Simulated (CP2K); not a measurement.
# Near-edge X-ray absorption of chlorodifluoromethane by TDDFT

Aim: the absorption lines of gas-phase chlorodifluoromethane (C K and Cl L₂,₃ edges), atom by atom, and how they depend on functional, basis and the core-level correction.

Main program and level: CP2K 2026.2; linear-response TDDFT with core-valence separation, all-electron GAPW.

## 1. Set-up

Bond lengths: F1–C2 1.355 Å, C2–F3 1.355 Å, C2–Cl4 1.761 Å, C2–H5 1.093 Å. Angles: F1–C2–F3 107.0°, F1–C2–Cl4 110.2°, F1–C2–H5 109.4°, F3–C2–Cl4 110.2°, F3–C2–H5 109.4°, Cl4–C2–H5 110.4°.

## 2. Geometry

The start structure is a rough guess, built from the bonding pattern.

The input, run.inp:

```
&GLOBAL
  PROJECT mol
  RUN_TYPE GEO_OPT
  PRINT_LEVEL LOW
  PREFERRED_DIAG_LIBRARY SCALAPACK
&END GLOBAL
&MOTION
  &GEO_OPT
    OPTIMIZER BFGS
    MAX_ITER 60
    MAX_FORCE 6.0E-4
    MAX_DR 6.0E-3
    RMS_DR 3.0E-3
  &END GEO_OPT
&END MOTION
&FORCE_EVAL
  &DFT
    BASIS_SET_FILE_NAME BASIS_MOLOPT_UZH
    POTENTIAL_FILE_NAME POTENTIAL_UZH
    CHARGE 0
    &MGRID
      CUTOFF 320
      REL_CUTOFF 40
    &END MGRID
    &SCF
      EPS_SCF 1.0E-6
      MAX_SCF 60
    &END SCF
    &XC
      &XC_FUNCTIONAL PBE
      &END XC_FUNCTIONAL
    &END XC
  &END DFT
  &SUBSYS
    &CELL
      ABC 10 10 10
      PERIODIC XYZ
    &END CELL
    &TOPOLOGY
      &CENTER_COORDINATES
      &END CENTER_COORDINATES
    &END TOPOLOGY
    &COORD
      F    -0.556700    1.121900   -0.535700
      C    -0.078400    0.007800    0.070000
      F    -0.723000   -1.050100   -0.479800
      Cl    1.656700   -0.131800   -0.194300
      H    -0.298700    0.052200    1.139700
    &END COORD
    &KIND F
      BASIS_SET TZV2P-MOLOPT-PBE-GTH-q7
      POTENTIAL GTH-PBE-q7
    &END KIND
    &KIND C
      BASIS_SET TZV2P-MOLOPT-PBE-GTH-q4
      POTENTIAL GTH-PBE-q4
    &END KIND
    &KIND Cl
      BASIS_SET TZV2P-MOLOPT-PBE-GTH-q7
      POTENTIAL GTH-PBE-q7
    &END KIND
    &KIND H
      BASIS_SET TZV2P-MOLOPT-PBE-GTH-q1
      POTENTIAL GTH-PBE-q1
    &END KIND
  &END SUBSYS
&END FORCE_EVAL
```

Command:

```
> OMP_NUM_THREADS=2 cp2k.psmp -i run.inp -o run.out
```

Numbers of over 12 decimals in the logs are rounded to 6 here.

The log of the run:

```text
 [... set-up and first SCF ...]
    13 DIIS/Diag.  0.93E-06    0.4     0.00000049       -69.7497928314 -3.21E-12
  *** SCF run converged in    13 steps ***
  Electronic density on regular grids:        -25.9999981637        0.0000018363
  Core density on regular grids:               25.9999999988       -0.0000000012
  Total charge density on r-space grids:        0.0000018351
  Total charge density g-space grids:           0.0000018351
  Overlap energy of the core charge distribution:               3.03192e-07
[...]
Total charge density on r-space grids:        0.0000013029
  Total charge density g-space grids:           0.0000013029
  Overlap energy of the core charge distribution:               2.72042e-07
  Self energy of the core charge distribution:               -177.146255
  Core Hamiltonian energy:                                     48.499048
  Hartree energy:                                              73.182083
  Exchange-correlation energy:                                -14.285478
  Total energy:                                               -69.750602
 ENERGY| Total FORCE_EVAL ( QS ) energy [hartree]            -69.750602
```

It took 66 s on 2 threads of Arm Neoverse V1, shared host; peak memory 0.59 GiB.

The optimisation converged. Bond lengths (Å): F1–C2 1.362, C2–F3 1.363, C2–Cl4 1.779, C–H 1.097.

## 3. C K edge, PBEh(45%), aug-pc-2

One atom of each bonding pattern is excited: C2 (bonded to Cl, 2 F and H).

The input, run.inp:

```
&GLOBAL
  PROJECT mol
  RUN_TYPE ENERGY
  PRINT_LEVEL LOW
  PREFERRED_DIAG_LIBRARY SCALAPACK
&END GLOBAL
&FORCE_EVAL
  &DFT
    BASIS_SET_FILE_NAME EMSL_BASIS_SETS
    POTENTIAL_FILE_NAME POTENTIAL
    AUTO_BASIS RI_XAS MEDIUM
    CHARGE 0
    &MGRID
      CUTOFF 300
      REL_CUTOFF 50
      NGRIDS 5
    &END MGRID
    &QS
      METHOD GAPW
    &END QS
    &POISSON
      PERIODIC NONE
      PSOLVER WAVELET
    &END POISSON
    &SCF
      SCF_GUESS ATOMIC
      EPS_SCF 1.0E-07
      MAX_SCF 60
    &END SCF
    &XC
      &XC_FUNCTIONAL
        &HYB_GGA_XC_PBEH
          _BETA 0.45
        &END HYB_GGA_XC_PBEH
      &END XC_FUNCTIONAL
      &HF
        FRACTION 0.45
        &MEMORY
          MAX_MEMORY 3600
        &END MEMORY
      &END HF
    &END XC
    &XAS_TDP
      &DONOR_STATES
        DEFINE_EXCITED BY_INDEX
        ATOM_LIST 2
        STATE_TYPES 1s
        N_SEARCH 8
        LOCALIZE
      &END DONOR_STATES
      TAMM_DANCOFF T
      N_EXCITED 30
      GRID C 150 200
      &KERNEL
        RI_REGION 3
        &XC_FUNCTIONAL
          &HYB_GGA_XC_PBEH
            _BETA 0.45
          &END HYB_GGA_XC_PBEH
        &END XC_FUNCTIONAL
        &EXACT_EXCHANGE
          FRACTION 0.45
        &END EXACT_EXCHANGE
      &END KERNEL
    &END XAS_TDP
    &LOCALIZE
    &END LOCALIZE
  &END DFT
  &SUBSYS
    &CELL
      ABC 11 11 11
      PERIODIC NONE
    &END CELL
    &TOPOLOGY
      &CENTER_COORDINATES
      &END CENTER_COORDINATES
    &END TOPOLOGY
    &COORD
      F    -0.536324    1.141125   -0.540028
      C    -0.086526    0.010105    0.071589
      F    -0.749334   -1.043973   -0.482905
      Cl    1.663645   -0.166171   -0.196720
      H    -0.291461    0.058914    1.148064
    &END COORD
    &KIND F
      BASIS_SET aug-pc-2
      POTENTIAL ALL
    &END KIND
    &KIND C
      BASIS_SET aug-pc-2
      POTENTIAL ALL
    &END KIND
    &KIND Cl
      BASIS_SET aug-pc-2
      POTENTIAL ALL
    &END KIND
    &KIND H
      BASIS_SET aug-pc-2
      POTENTIAL ALL
    &END KIND
  &END SUBSYS
&END FORCE_EVAL
```

The log of the run:

```text
[banner, memory and clock lines left out]
 [... set-up lines ...]
 [... banner ...]
 TOTAL NUMBERS AND MAXIMUM NUMBERS
  Total number of            - Atomic kinds:                                   4
                             - Atoms:                                          5
                             - Shell sets:                                    61
                             - Shells:                                        67
                             - Primitive Cartesian functions:                111
                             - Cartesian basis functions:                    249
                             - Spherical basis functions:                    211
  Maximum angular momentum of the orbital basis functions:                     3
 SCF PARAMETERS         Density guess:                                    ATOMIC
                        max_scf:                                              60
                        max_scf_history:                                       0
                        max_diis:                                              4
                        eps_scf:                                        1.00E-07
                        eps_scf_history:                                0.00E+00
                        eps_diis:                                       1.00E-01
                        eps_eigval:                                     1.00E-05
                        level_shift [a.u.]:                             0.000000
                        Mixing method:                           DIRECT_P_MIXING
                        No outer SCF
 Extrapolation method: initial_guess
 Number of electrons:                                                         42
 Number of occupied orbitals:                                                 21
 Number of molecular orbitals:                                                21
 Number of orbital functions:                                                211
 Number of independent orbital functions:                                    211
 SCF WAVEFUNCTION OPTIMIZATION
  Step     Update method      Time    Convergence         Total energy    Change
     1 P_Mix/Diag. 0.40E+00   26.4     0.35070877      -698.8937476148 -6.99E+02
     2 P_Mix/Diag. 0.40E+00    2.4     0.19157885      -698.6048918152  2.89E-01
     3 P_Mix/Diag. 0.40E+00    2.3     0.12987726      -698.4789635257  1.26E-01
     4 P_Mix/Diag. 0.40E+00    2.4     0.08973421      -698.4217568865  5.72E-02
     5 DIIS/Diag.  0.88E-02    2.3     0.07502161      -698.3942936739  2.75E-02
     6 DIIS/Diag.  0.30E-02    2.3     0.00434002      -698.3634463283  3.08E-02
     7 DIIS/Diag.  0.78E-02    2.3     0.00662603      -698.3633696102  7.67E-05
     8 DIIS/Diag.  0.64E-03    2.3     0.00039260      -698.3634617090 -9.21E-05
     9 DIIS/Diag.  0.25E-03    2.3     0.00027787      -698.3634622574 -5.48E-07
    10 DIIS/Diag.  0.22E-04    2.3     0.00002381      -698.3634623704 -1.13E-07
    11 DIIS/Diag.  0.73E-05    2.3     0.00000817      -698.3634623712 -7.86E-10
    12 DIIS/Diag.  0.32E-05    2.3     0.00000249      -698.3634623713 -9.58E-11
    13 DIIS/Diag.  0.16E-05    2.3     0.00000137      -698.3634623713 -1.28E-11
    14 DIIS/Diag.  0.17E-06    2.3     0.00000018      -698.3634623713  2.73E-12
    15 DIIS/Diag.  0.13E-06    2.3     0.00000010      -698.3634623713 -2.84E-12
  *** SCF run converged in    15 steps ***
  Electronic density on regular grids:        -25.6335259340       16.3664740660
  Core density on regular grids:               42.0000000000        0.0000000000
  Hard and soft densities (Lebedev):         -263.9512100678     -247.5847389771
  Total Rho_soft + Rho1_hard - Rho1_soft      -41.9999970247
  Total charge density (r-space):               0.0000029753
  Total Rho_soft + Rho0_soft (g-space):         0.0000028810
  Overlap energy of the core charge distribution:               7.6334e-07
  Self energy of the core charge distribution:               -438.492426
  Core Hamiltonian energy:                                   -282.069177
  Hartree energy:                                             101.283313
  Exchange-correlation energy:                                 -7.820919
  Hartree-Fock Exchange energy:                               -23.926252
  GAPW| Exc from hard and soft atomic rho1:                   -22.866319
  GAPW| local Eh = 1 center integrals:                        -24.471684
  Total energy:                                              -698.363462
  !===========================================================================!
  !                              XAS TDP                                      !
  !    Starting TDDFPT driven X-rays absorption spectroscopy calculations     !
  !===========================================================================!
  # Create and initialize the XAS_TDP environment
 LOCALIZE| The spread relative to a set of orbitals is computed
 LOCALIZE| Orbitals to be localized: Those with index between          1 and        8
 LOCALIZE| Spread defined by the Berry phase operator
 LOCALIZE| Optimal unitary transformation generated by Jacobi algorithm
  XAS_TDP| Reference calculation: Restricted Closed-Shell Kohn-Sham
  XAS_TDP| Tamm-Dancoff Approximation (TDA): On
  XAS_TDP| Transition Dipole Representation: VELOCITY
  XAS_TDP| EPS_PGF_XAS: 1.0E-05 (= EPS_PGF_ORB)
  XAS_TDP| EPS_FILTER: 1.0E-10
  XAS_TDP| Radial Grid(s) Info: Kind,  na,  nr
                                   C, 150, 200
  XAS_TDP| RI Region's Radius:  3.00 Ang
  XAS_TDP| XC Kernel Functional(s) used for the kernel:
 [... set-up lines ...]
  XAS_TDP| Exact Exchange Kernel: Yes
  EXACT_EXCHANGE| Scale: 0.450
  EXACT_EXCHANGE| Potential : Coulomb
  EXACT_EXCHANGE| EPS_SCREENING: 1.0E-08
  XAS_TDP| Overlap matrix occupation:  1.00
  # Localizing core orbitals for better identification
    Spread Functional     sum_in -w_i ln(|z_in|^2)    sum_in w_i(1-|z_in|^2)
                          sum_in w_i(1-|z_in|^2)/n
    Initial Spread (Berry) :                 1.0969122435        1.0932471496
                                             0.1366558937
    Localization by iterative Jacobi rotation
    Localization  for spin   1 converged in  13836 iterations
    Spread Functional     sum_in -w_i ln(|z_in|^2)    sum_in w_i(1-|z_in|^2)
                          sum_in w_i(1-|z_in|^2)/n
    Total Spread (Berry) :                   0.8666315058        0.8646959548
                                             0.1080869944
  # Diagonalize localized MOs wrt the KS matrix in the subspace of each excited
    atom for better donor state identification.
  # Assign the relevant subset of the    8  lowest energy MOs to excited atoms
                    Associated    Associated        Distance to   MO spread (Ang^2)
  Spin  MO index    atom index     atom kind    MO center (Ang)   -w_i ln(|z_ij|^2)
     1         4             2             C          1.660E-04           2.761E-02
  # Integrating the xc kernel on the atomic grids ...
      Excited atom, natoms in RI_REGION:
                 2                    5
  # Computing the RI 3-center Coulomb integrals ...
  # Computing the RI 3-center Exchange integrals for batch    1(/   1) of 1 atoms of kind: C
  # Start of calculations for donor state of type 1s for atom   2 of kind C
    The following localized MO(s) have been associated with the donor state(s)
    based on the overlap with the components of a minimal STO basis:
                                             Spin   MO index     overlap(sum)
                                                1          4          0.99631
    The next best overlap for spin 1 is 0.00000 for MO with index    1
    Mulliken population analysis retricted to the associated MO(s) yields:
                                                  Spin  MO index     charge
                                                     1         4      0.997
    Calculations done:
    First singlet XAS excitation energy (eV):                287.257339
  !===========================================================================!
  !     End of TDDFPT driven X-rays absorption spectroscopy calculations      !
  !===========================================================================!
 ENERGY| Total FORCE_EVAL ( QS ) energy [hartree]           -698.363462
```

The job ended after 71 s (2 threads; peak memory 2.6 GiB).

211 basis functions. The leading line of an atom is its first one with 35 % of the strongest within 2.5 eV of its lowest line over the strength cut. The first lines with a strength over 0.0015, states within 0.01 eV together:

| atom | energy (eV) | states | strength, one atom |
| --- | --- | --- | --- |
| C2 (bonded to Cl, 2 F and H) | 287.26 | 1 | 0.0726 |
|  | 288.68 | 1 | 0.0769 |
|  | 289.41 | 1 | 0.0506 |
|  | 290.59 | 1 | 0.0127 |
|  | 291.49 | 1 | 0.0032 |
|  | 291.84 | 2 | 0.0105 |
|  | 292.45 | 1 | 0.0052 |

On this uncorrected scale the thresholds (GW2X ionisation energy less its shift, from the run below) lie at C2 292.4 eV; lines above them are discretised continuum.

Broadened with Gaussians of full width 0.5 eV, alike atoms added (oscillator strength per eV; rows of zeros left out):

| E (eV) | sum |
| --- | --- |
| 286.75 | 0.008 |
| 287.00 | 0.066 |
| 287.25 | 0.136 |
| 287.50 | 0.071 |
| 287.75 | 0.009 |
| 288.00 | 0.001 |
| 288.25 | 0.018 |
| 288.50 | 0.099 |
| 288.75 | 0.138 |
| 289.00 | 0.063 |
| 289.25 | 0.075 |
| 289.50 | 0.087 |
| 289.75 | 0.027 |
| 290.00 | 0.003 |
| 290.25 | 0.007 |
| 290.50 | 0.022 |
| 290.75 | 0.018 |
| 291.00 | 0.004 |
| 291.25 | 0.004 |
| 291.50 | 0.011 |
| 291.75 | 0.021 |
| 292.00 | 0.017 |
| 292.25 | 0.010 |
| 292.50 | 0.010 |
| 292.75 | 0.005 |
| 293.00 | 0.006 |
| 293.25 | 0.008 |
| 293.50 | 0.004 |
| 293.75 | 0.001 |
| 294.00 | 0.004 |
| 294.25 | 0.015 |
| 294.50 | 0.026 |
| 294.75 | 0.019 |
| 295.00 | 0.008 |
| 295.25 | 0.005 |
| 295.50 | 0.009 |
| 295.75 | 0.014 |
| 296.00 | 0.014 |
| 296.25 | 0.007 |
| 296.50 | 0.002 |
| 296.75 | 0.001 |
| 297.00 | 0.009 |
| 297.25 | 0.030 |
| 297.50 | 0.034 |
| 297.75 | 0.017 |
| 298.00 | 0.009 |

## 4. GW2X correction, C K edge

Changed: GW2X switched on. The orbitals of the earlier run with this functional and basis are copied in, so most of the SCF is skipped.

Changes to run.inp since step 3:

```diff
@@ -25,3 +25,3 @@
     &SCF
-      SCF_GUESS ATOMIC
+      SCF_GUESS RESTART
       EPS_SCF 1.0E-07
@@ -64,2 +64,4 @@
       &END KERNEL
+      &GW2X
+      &END GW2X
     &END XAS_TDP
```

The log of the run:

```text
 [... SCF ...]
 Total energy:                                              -698.363462
 [...]
  # Start of calculations for donor state of type 1s for atom   2 of kind C
    The following localized MO(s) have been associated with the donor state(s)
    based on the overlap with the components of a minimal STO basis:
                                             Spin   MO index     overlap(sum)
                                                1          4          0.99631
    The next best overlap for spin 1 is 0.00000 for MO with index    1
    Mulliken population analysis retricted to the associated MO(s) yields:
                                                  Spin  MO index     charge
                                                     1         4      0.997
    - GW2X correction for donor MO with spin  1 and MO index    4:
                             iteration                convergence (eV)
                                     1                       11.789287
                                     2                        1.327286
                                     3                        0.027071
                                     4                        0.000003
      Final GW2X shift for this donor MO (eV):   5.878478
    Calculations done:
    First singlet XAS excitation energy (eV):                293.135816
    Ionization potentials for XPS (GW2X):                    298.291992
  !===========================================================================!
  !     End of TDDFPT driven X-rays absorption spectroscopy calculations      !
  !===========================================================================!
 ENERGY| Total FORCE_EVAL ( QS ) energy [hartree]           -696.919421
```

The job ended after 42 s (2 threads; peak memory 2.7 GiB; 70 s of CPU time).

The closing ENERGY line (-696.919 Ha) differs from the SCF total energy (-698.363 Ha); it is printed after the GW2X step and isn't used here.

Against PBEh(45%) in aug-pc-2, the leading line moves by +5.88 eV, to 293.14 eV.

| atom | GW2X shift (eV) | core ionisation energy (eV) | leading line (eV) | term value (eV) |
| --- | --- | --- | --- | --- |
| C2 | 5.88 | 298.29 | 293.14 | 5.15 |

## 5. Cl L₂,₃ edge, PBEh(45%), aug-pc-2

One atom of each bonding pattern is excited: Cl4 (bonded to C).

Changes to run.inp since step 4:

```diff
@@ -25,3 +25,3 @@
     &SCF
-      SCF_GUESS RESTART
+      SCF_GUESS ATOMIC
       EPS_SCF 1.0E-07
@@ -29,2 +29,7 @@
     &END SCF
+    &RELATIVISTIC
+      METHOD ZORA
+      ZORA_TYPE MP
+      TRANSFORMATION ATOM
+    &END RELATIVISTIC
     &XC
@@ -45,4 +50,4 @@
         DEFINE_EXCITED BY_INDEX
-        ATOM_LIST 2
-        STATE_TYPES 1s
+        ATOM_LIST 4
+        STATE_TYPES 2p
         N_SEARCH 8
@@ -51,4 +56,7 @@
       TAMM_DANCOFF T
-      N_EXCITED 30
-      GRID C 150 200
+      N_EXCITED 16
+      EXCITATIONS RCS_SINGLET
+      EXCITATIONS RCS_TRIPLET
+      SOC
+      GRID Cl 150 200
       &KERNEL
@@ -64,4 +72,2 @@
       &END KERNEL
-      &GW2X
-      &END GW2X
     &END XAS_TDP
```

The log of the run:

```text
 [... SCF ...]
 Total energy:                                              -700.604576
 [...]
  # Start of calculations for donor state of type 2p for atom   4 of kind Cl
    The following localized MO(s) have been associated with the donor state(s)
    based on the overlap with the components of a minimal STO basis:
                                             Spin   MO index     overlap(sum)
                                                1          6          1.23202
[...]
1         8      1.000
    Calculations done:
    First singlet XAS excitation energy (eV):                199.643707
    First triplet XAS excitation energy (eV):                199.347170
    First SOC XAS excitation energy (eV):                    198.834745
  !===========================================================================!
  !     End of TDDFPT driven X-rays absorption spectroscopy calculations      !
  !===========================================================================!
 ENERGY| Total FORCE_EVAL ( QS ) energy [hartree]           -700.604576
```

Wall time 80 s (2 threads); peak memory 2.5 GiB.

211 basis functions. The leading line of an atom is its first one with 35 % of the strongest within 2.5 eV of its lowest line over the strength cut. The first lines with a strength over 0.0003, states within 0.01 eV together:

| atom | energy (eV) | states | strength, one atom |
| --- | --- | --- | --- |
| Cl4 (bonded to C) | 199.01 | 2 | 0.0104 |
|  | 199.38 | 1 | 0.0005 |
|  | 200.53 | 2 | 0.0074 |
|  | 200.94 | 1 | 0.0008 |
|  | 202.17 | 2 | 0.0013 |
|  | 202.27 | 2 | 0.0010 |
|  | 202.30 | 1 | 0.0020 |

Broadened with Gaussians of full width 0.5 eV, alike atoms added (oscillator strength per eV; rows of zeros left out):

| E (eV) | sum |
| --- | --- |
| 198.50 | 0.001 |
| 198.75 | 0.009 |
| 199.00 | 0.020 |
| 199.25 | 0.011 |
| 199.50 | 0.002 |
| 200.00 | 0.001 |
| 200.25 | 0.006 |
| 200.50 | 0.014 |
| 200.75 | 0.009 |
| 201.00 | 0.003 |
| 201.25 | 0.001 |
| 201.75 | 0.001 |
| 202.00 | 0.004 |
| 202.25 | 0.008 |
| 202.50 | 0.005 |
| 202.75 | 0.006 |
| 203.00 | 0.011 |
| 203.25 | 0.010 |
| 203.50 | 0.010 |
| 203.75 | 0.012 |
| 204.00 | 0.013 |
| 204.25 | 0.013 |
| 204.50 | 0.017 |
| 204.75 | 0.027 |
| 205.00 | 0.030 |
| 205.25 | 0.017 |
| 205.50 | 0.008 |
| 205.75 | 0.011 |
| 206.00 | 0.014 |
| 206.25 | 0.023 |
| 206.50 | 0.028 |
| 206.75 | 0.014 |
| 207.00 | 0.004 |
| 207.25 | 0.006 |
| 207.50 | 0.011 |
| 207.75 | 0.008 |

(Continued in part 2 of 3.)

[Banner, clock and machine lines of the logs are left out without a mark of their own.]

[Logs are printed without paths, hosts, clocks, repeated set-up lines and the standing remarks that a program may print on its own settings, such as how far it seeks lower states.]

[Hosts, paths, dates, database ids (printed as entryN), source tags and the programs' standing remarks are cut or masked in the printed files.]
